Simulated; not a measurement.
# I(V) of Li(100) / 3 layers LiCl / Li(100), part 2 of 2

How much leaks through the barrier in Li(100) / 3 layers LiCl / Li(100)?

unnamed code; plane-wave DFT, PBE+D3(BJ), PAW files; relaxation of a short slab with its lowest layers held (the session's first sound run).

So far. Step 2 (Relaxing the junction's middle): One spacing between layers goes from 2.90 Å at the start to 2.28 Å. The largest force component on a free atom ends at 0.027 eV/Å, under the tolerance of 0.03, after 19 steps.

## (3) The bias sweep

Bulk layers are now laid under and over the relaxed middle, so that the leads repeat exactly. The density is solved on a 6×6 mesh with one point along the slab's normal, since vacuum closes the cell; the transmission takes a finer 16×16 mesh, because tunnelling weighs small parts of the zone. The current is taken at 300 K, and the energy step of 0.036 eV resolves that Fermi function; the density is filled with the wider smearing of 0.1 eV, which the coarser mesh needs. The outer part of each lead acts as a reservoir.

This step: plane-wave DFT, PBE, PAW files; density and current solved under bias between two reservoirs (Landauer), middle relaxed in a short slab, bulk layers laid on.

System of this step: Li(100) / 3 layers LiCl / Li(100). The cell holds 33 atoms: 30 Li and 3 Cl. Its edges and angles: a = 3.510 Å, b = 3.510 Å, c = 67.090 Å, α = 90.0°, β = 90.0°, γ = 90.0°. It derives from LiCl and Li. Regions: left lead, 14 atoms (14 Li); barrier, 6 atoms (3 Cl and 3 Li); right lead, 13 atoms (13 Li). Vacuum lies along c.

Input file input.yaml:

```yaml
crystal:
  lattice:
    - [3.51, 0.0, 0.0]
    - [0.0, 3.51, 0.0]
    - [0.0, 0.0, 67.0902423578]
  atoms:
    - { symbol: Li, position: [0.5, 0.5, 0.1043370802] }
    - { symbol: Li, position: [0.0, 0.0, 0.1304958768] }
    - { symbol: Li, position: [0.5, 0.5, 0.1566546733] }
    - { symbol: Li, position: [0.0, 0.0, 0.1828134699] }
    - { symbol: Li, position: [0.5, 0.5, 0.2089722664] }
    - { symbol: Li, position: [0.0, 0.0, 0.235131063] }
    - { symbol: Li, position: [0.5, 0.5, 0.2612898595] }
    - { symbol: Li, position: [0.0, 0.0, 0.2874486561] }
    - { symbol: Li, position: [0.5, 0.5, 0.3136074526] }
    - { symbol: Li, position: [0.0, 0.0, 0.3397662491] }
    - { symbol: Li, position: [0.5, 0.5, 0.3659250457] }
    - { symbol: Li, position: [0.0, 0.0, 0.3920838422] }
    - { symbol: Li, position: [0.5, 0.5, 0.4133286673] }
    - { symbol: Li, position: [0.0, 0.0, 0.4373908542] }
    - { symbol: Cl, position: [0.0, 0.0, 0.4729809519] }
    - { symbol: Li, position: [0.5, 0.5, 0.4726593336] }
    - { symbol: Cl, position: [0.5, 0.5, 0.5109848608] }
    - { symbol: Li, position: [0.0, 0.0, 0.511050664] }
    - { symbol: Cl, position: [0.0, 0.0, 0.5487684103] }
    - { symbol: Li, position: [0.5, 0.5, 0.550337272] }
    - { symbol: Li, position: [0.0, 0.0, 0.584360142] }
    - { symbol: Li, position: [0.5, 0.5, 0.6079161578] }
    - { symbol: Li, position: [0.0, 0.0, 0.6340749543] }
    - { symbol: Li, position: [0.5, 0.5, 0.6602337509] }
    - { symbol: Li, position: [0.0, 0.0, 0.6863925474] }
    - { symbol: Li, position: [0.5, 0.5, 0.7125513439] }
    - { symbol: Li, position: [0.0, 0.0, 0.7387101405] }
    - { symbol: Li, position: [0.5, 0.5, 0.764868937] }
    - { symbol: Li, position: [0.0, 0.0, 0.7910277336] }
    - { symbol: Li, position: [0.5, 0.5, 0.8171865301] }
    - { symbol: Li, position: [0.0, 0.0, 0.8433453267] }
    - { symbol: Li, position: [0.5, 0.5, 0.8695041232] }
    - { symbol: Li, position: [0.0, 0.0, 0.8956629198] }
kpoints:
  mp_grid: { grid: [6, 6, 1] }
hamiltonian:
  xc: pbe
scf:
  occupations: { method: fermi_dirac, width: 0.1 }
  max_iter: 80
output:
  current_voltage:
    leads: [[4, 6], [27, 29]]
    bias: [0.25, 0.5, 1.0]
    kmesh: [16, 16]
    de: 0.036
    electrode_ends: [13, 20]
  write_potential: true
  write_density: true
  volumetric_format: npy
  elf: true
```

Launch:

```
$ dft run input.yaml --threads 8 --pin off --max-ram 14336MiB --backend cpu --events-out ev --progress --plain --runs-dir out
```

Numbers of over 12 decimals in the logs are rounded to 6 here.

The log of the run:

```text
[...]
Crystal: 33 atoms, lattice volume = 826.558 Å³
Basis set: ecut = 420 eV, 16109 PW (Γ)
Bands: 89, of which v1, the nominal top of the filled ones, is band 56 counted from 1 (55 counted from 0)
Symmetry: 8 space group operations
[...]
k-points: 10 of 36
[...]
SCF iter   1: F=—  HF=-9388.982999 eV  |F-HF|=—  |Δ(HF+E_count)|=         —  Δρ=1.44e-3  dr2=3.77e0  ethr=1.77e-3  ⟨swp⟩=12.5  Hψ=5776  notcnv=0  defer=64
[...]
SCF iter   8: F=-9388.935551 eV  HF=-9388.935551 eV  |F-HF|=2.18e-8  |Δ(HF+E_count)|=   1.98e-8  Δρ=1.56e-6  dr2=5.25e-8  ethr=9.01e-11  ⟨swp⟩=17.7  Hψ=4553  notcnv=0
SCF 1 converged in 8 iterations: F = -9388.935551 eV  dr2 = 5.25e-8
[...]
bias +0 V, iteration  1: dr2 1.51e-3 eV, mean Fermi level 0.8653 eV
bias +0 V, iteration  2: dr2 1.29e-4 eV, mean Fermi level 0.8682 eV
bias +0 V, iteration  3: dr2 5.79e-6 eV, mean Fermi level 0.8685 eV
bias +0 V, iteration  4: dr2 9.67e-7 eV, mean Fermi level 0.8688 eV
bias +0 V, iteration  5: dr2 1.64e-7 eV, mean Fermi level 0.8689 eV
bias +0 V, iteration  6: dr2 1.75e-8 eV, mean Fermi level 0.8689 eV
bias +0.25 V, iteration  1: dr2 4.37e1 eV, mean Fermi level 0.8675 eV
bias +0.25 V, iteration  2: dr2 1.91e0 eV, mean Fermi level 0.8649 eV
bias +0.25 V, iteration  3: dr2 5.50e-2 eV, mean Fermi level 0.8665 eV
bias +0.25 V, iteration  4: dr2 4.34e-4 eV, mean Fermi level 0.8662 eV
bias +0.25 V, iteration  5: dr2 6.49e-6 eV, mean Fermi level 0.8662 eV
bias +0.25 V, iteration  6: dr2 2.12e-6 eV, mean Fermi level 0.8662 eV
bias +0.25 V, iteration  7: dr2 6.06e-7 eV, mean Fermi level 0.8662 eV
bias +0.25 V, iteration  8: dr2 4.50e-8 eV, mean Fermi level 0.8662 eV
bias +0.5 V, iteration  1: dr2 6.45e-4 eV, mean Fermi level 0.8631 eV
bias +0.5 V, iteration  2: dr2 1.02e-4 eV, mean Fermi level 0.8636 eV
bias +0.5 V, iteration  3: dr2 1.71e-6 eV, mean Fermi level 0.8634 eV
bias +0.5 V, iteration  4: dr2 4.02e-8 eV, mean Fermi level 0.8634 eV
bias +1 V, iteration  1: dr2 1.43e-3 eV, mean Fermi level 0.8574 eV
bias +1 V, iteration  2: dr2 1.95e-4 eV, mean Fermi level 0.8577 eV
bias +1 V, iteration  3: dr2 5.38e-6 eV, mean Fermi level 0.8574 eV
bias +1 V, iteration  4: dr2 6.03e-7 eV, mean Fermi level 0.8574 eV
bias +1 V, iteration  5: dr2 2.04e-7 eV, mean Fermi level 0.8574 eV
bias +1 V, iteration  6: dr2 1.70e-8 eV, mean Fermi level 0.8573 eV
transmission: 190 of 1845 steps passed
transmission: 369 of 1845 steps passed
[...]
transmission: 1845 of 1845 steps passed
[...]
SCF converged after 8 iterations
Free energy (F): -9388.935551 eV
[...]
Internal energy: -9388.493119 eV  (E = F + TS)
E sigma→0 (E₀):  -9388.714335 eV
Entropy (-TS):   -0.442433 eV (-13.407 meV/atom)
Fermi energy:    0.867263 eV
[...]
--- Band table (eV; the first three rows and the last of 10) ---
  k-point 0: bands = [... 52 lower, -1.0696, -0.8583, -0.5184, -0.2424, 0.0990, 0.4275, 0.7751, 1.1368, ... 29 higher]
  k-point 1: bands = [... 52 lower, -0.8222, -0.6140, -0.2764, -0.0048, 0.3326, 0.6559, 0.9972, 1.3527, ... 29 higher]
  k-point 2: bands = [... 52 lower, -0.1093, 0.0776, 0.3884, 0.6218, 0.9123, 1.1588, 1.4055, 1.5872, ... 29 higher]
  k-point 9: bands = [... 52 lower, 1.6433, 1.6433, 1.9286, 1.9286, 2.0527, 2.0527, 2.4253, 2.4253, ... 29 higher]
--- Current–voltage curve ---
  leads      : [4, 6] from 7.00 to 26.30 and [27, 29] from 40.79 to 60.09 Å, reservoirs outside 19.28 and 47.81
  electrodes : end at 29.34 and 39.20 Å
  density    : 140 bands, filled at a thermal energy of 1.000e-1 eV; current at 300 K
  bias (V)   current (A)   every other point   every other energy   edges, levels   drop (V)   electrons moved   misfit (meV)   iterations
        +0      0.0000e0            0.0000e0             0.0000e0        0.0000e0     +0.000            0.00e0           23.0   6
     +0.25     1.2444e-7           1.1073e-7            1.2402e-7      2.4165e-11     +0.247           1.85e-3           23.3   8
      +0.5     1.9698e-7           1.5144e-7            1.9704e-7      1.7891e-11     +0.496           3.67e-3           23.5   4
        +1     1.2605e-7           1.4166e-7            1.2612e-7       2.0162e-9     +0.994           7.13e-3           23.9   6
  At 0 V the conductance is 5.2852e-7 S, 4.2899e12 S/m².
```

It took 6 min on 8 threads of Intel Xeon Platinum 8488C (Sapphire Rapids), shared host; peak memory 4.5 GiB.

In the SCF lines HF is the Harris–Foulkes energy and dr2 the Hartree energy of the density residual, in eV; the loop may stop once dr2 is under the threshold and the program's other checks hold. Hψ counts applications of the Hamiltonian.

This run has no spin polarisation although its electron count is odd.

Numbers from this step:

* free energy: -9388.9356 eV
* energy at zero smearing: -9388.7143 eV
* Fermi energy: 0.8673 eV
* conductance at 0 V: 4.29e12 S/m²
* conductance at 0 V per cell: 0.006821 G₀
* current at 0.25 V: 1.24e-7 A
* voltage drop at 0.25 V: 0.2471 V
* current at 0.5 V: 1.97e-7 A
* voltage drop at 0.5 V: 0.4959 V
* current at 1 V: 1.26e-7 A
* voltage drop at 1 V: 0.9943 V
* cell area: 12.32 Å²
* I/V at the lowest positive bias, per cell: 0.006424 G₀

Cell area 12.320 Å². The current through one cell, I by bias:

```csv
bias (V),"current through one cell, I (nA)"
0.000,0
0.250,124
0.500,197
1.000,126
```

Curves for up to five of the biases; the window between the two Fermi levels is ±V/2. Table of transmission per spin, zone mean by energy, zero at the mean Fermi level; read off at these points:

```csv
energy (eV),0 V,0.25 V,0.5 V,1 V
-0.792,-,-,-,5.7e-4
-0.684,-,-,-,6.4e-4
-0.576,-,-,-,0.00124
-0.468,-,-,0.00200,0.00254
-0.324,-,0.00520,0.00269,0.00229
-0.216,0.00482,0.00443,0.00425,0.00260
-0.108,0.00571,0.00541,0.00579,0.00206
0.000,0.00676,0.00634,0.00658,0.00129
0.108,0.00822,0.00734,0.00476,0.00113
0.216,0.0124,0.00680,0.00292,0.00108
0.252,0.0168,0.00611,0.00240,0.00105
0.324,-,0.00589,0.00247,9.3e-4
0.468,-,-,0.00483,8.4e-4
0.576,-,-,-,8.7e-4
0.684,-,-,-,9.5e-4
0.792,-,-,-,0.00107
```

The open channels of the leads at 0 V, zone mean by energy, zero at the Fermi level:

```csv
energy (eV),channels left,channels right
-0.288,1.11,1.11
-0.252,1.08,1.08
-0.216,1.11,1.11
-0.180,1.14,1.14
-0.144,1.14,1.14
-0.108,1.16,1.16
-0.072,1.16,1.16
-0.036,1.19,1.16
0.000,1.16,1.18
0.036,1.22,1.19
0.072,1.22,1.22
0.108,1.22,1.22
0.144,1.22,1.22
0.180,1.22,1.22
0.216,1.29,1.25
0.252,1.30,1.29
0.288,1.29,1.33
```

Table of Hartree potential energy less that at 0 V, planar mean by z:

```csv
z (Å),0.25 V (eV),0.5 V (eV),1 V (eV)
2,0.0464,0.0927,0.187
4,0.0951,0.190,0.381
6,0.125,0.251,0.501
8,0.122,0.243,0.486
10,0.122,0.245,0.489
12,0.122,0.245,0.489
14,0.122,0.244,0.488
16,0.122,0.244,0.488
18,0.122,0.244,0.487
20,0.122,0.244,0.489
22,0.121,0.242,0.484
24,0.122,0.244,0.488
26,0.122,0.245,0.491
28,0.120,0.241,0.482
30,0.121,0.244,0.490
32,0.0696,0.140,0.284
34,0.00284,0.00615,0.0158
36,-0.0599,-0.120,-0.238
38,-0.109,-0.219,-0.439
40,-0.129,-0.259,-0.520
42,-0.127,-0.255,-0.513
44,-0.127,-0.254,-0.509
46,-0.125,-0.252,-0.508
48,-0.126,-0.253,-0.507
50,-0.124,-0.250,-0.502
52,-0.128,-0.256,-0.513
54,-0.129,-0.258,-0.516
56,-0.128,-0.254,-0.507
58,-0.127,-0.256,-0.514
60,-0.128,-0.257,-0.516
62,-0.124,-0.247,-0.493
64,-0.0804,-0.161,-0.321
66,-0.0310,-0.0624,-0.123
```

ELF in the ca plane at fractional y = 0.000, with atoms of Li and Cl within 0.2 Å of it. It is the smooth field of the valence electrons, not physical close to the nuclei.

Ten even steps from '0' (0.14 × 1e-1) to '9' (9.86 × 1e-1), each cell a mean:
```
03553039711551179316885688504981178856884069
14554100003664001015788887300000057888873001
45666531235676521002577763000000015777631001
66666666666677775200122210000000000122100136
66666776666677776310000000000000000000000146
56666654456677653101245541000000002455410124
35565300014665200003688875100000036888752000
03553015301562035116887887401540168878873035
02552059920551299516873588506992178735884189
```
Columns run along c (16.0 Å, from fractional 0.35 to 0.59 of the cell), rows up along a (3.5 Å). Atoms in or near the plane, at fractional coordinates: Li at (0.39, 0.00), Li at (0.44, 0.00), Cl at (0.47, 0.00), Li at (0.51, 0.00), Cl at (0.55, 0.00), Li at (0.58, 0.00).

Valence density in the ca plane at fractional y = 0.000, with atoms of Li and Cl within 0.2 Å of it. It is the smooth field of the valence electrons, not physical close to the nuclei.

Values in e/Å³, 5 rows by 16 columns, each cell a mean:
```
0.0 0.0 1.3 0.5 0.1 1.1 0.6 0.8 1.3 0.3 1.3 0.4 0.7 1.4 0.4 1.4
0.0 0.1 0.1 0.1 0.1 0.1 0.0 0.2 0.4 0.1 0.1 0.0 0.1 0.4 0.1 0.0
0.0 0.1 0.1 0.1 0.1 0.1 0.0 0.1 0.1 0.0 0.1 0.0 0.0 0.1 0.0 0.0
0.0 0.0 0.1 0.1 0.1 0.1 0.1 0.3 0.6 0.1 0.1 0.1 0.3 0.7 0.2 0.1
0.1 0.0 2.4 0.9 0.1 2.2 1.1 1.0 1.2 0.3 2.4 0.8 0.8 1.2 0.5 2.7
```
Columns run along c (16.0 Å, from fractional 0.35 to 0.59 of the cell), rows up along a (3.5 Å). Atoms in or near the plane, at fractional coordinates: Li at (0.39, 0.00), Li at (0.44, 0.00), Cl at (0.47, 0.00), Li at (0.51, 0.00), Cl at (0.55, 0.00), Li at (0.58, 0.00).

Electrostatic potential energy in the ca plane at fractional y = 0.000, with atoms of Li and Cl within 0.2 Å of it. With pseudopotentials it is smooth inside the atoms' cores, unlike the true potential.

Ten even steps from '0' (-46 eV) to '9' (4 eV), each cell a mean:
```
89999853379999733588610038985236896100388742
99999987789999877899863479998778998534799877
99999999999999999999998899999999999988999999
99999999999999999999999999999999999999999999
99999999999999999999999999999999999999999999
99999999999999999999999999999999999999999999
99999998899999988999986789998889999867899988
99999975589999855789730158986457997301589864
89999851269999621488500027984126885000278731
```
Columns run along c (16.0 Å, from fractional 0.35 to 0.59 of the cell; values clipped at the 3rd and 97th percentile), rows up along a (3.5 Å). Atoms in or near the plane, at fractional coordinates: Li at (0.39, 0.00), Li at (0.44, 0.00), Cl at (0.47, 0.00), Li at (0.51, 0.00), Cl at (0.55, 0.00), Li at (0.58, 0.00).

The biased cycles converged, and the potential of a lead differs from one period to the next by at most 24 meV, within some hundredths of an eV as wanted.

By hand: at 1 V the transmission averages 0.00164 per spin between −V/2 and V/2, so I ≈ G0 T V = 7.748×10⁻⁵ S × 0.00164 × 1 V = 1.3e-7 A, against 1.3e-7 A from the program's sum.

## (4) Slope of the curve

This step: plane-wave DFT, PBE, PAW files; density and current solved under bias between two reservoirs (Landauer), differences of the sweep.

Table of dI/dV by differences by bias:

```csv
bias (V),dI/dV by differences (G0 a cell)
0.125,0.00642
0.375,0.00375
0.750,-0.00183
```

## (5) What came out

```yaml
conductance_at_0_v: 4.3e12 S/m²
current_density_at_0p25_v: 1.01e12 A/m²
current_density_at_0p5_v: 1.60e12 A/m²
current_density_at_1_v: 1.02e12 A/m²
voltage_drop_at_1_v: 0.994 V
```

What this shows: The junction passes 1.0e12 A/m² at 1 V and has a conductance of 4.3e12 S/m² at 0 V. With 0.0068 G0 per surface cell the junction is in the tunnelling regime. 99.4 % of the bias falls between the cuts in the two leads at 1 V, the rest at the reservoirs. I/V changes by a factor of 0.25 from 0.25 to 1 V: the curve is sublinear. The current falls between 0.5 and 1 V, a negative differential conductance; with so few voltages its onset is rough. On every other k-point the current differs by up to 23 % (at 0.5 V), so the mesh isn't converged. A semilocal functional makes the barrier's gap too small, which is expected to leave the current too high. The LiCl is strained by -3.2 % in plane.

[Logs are printed without paths, hosts, clocks, repeated set-up lines and the standing remarks that a program may print on its own settings, such as how far it seeks lower states.]

[Hosts, paths, dates, database ids (printed as entryN), source tags and the programs' standing remarks are cut or masked in the printed files.]
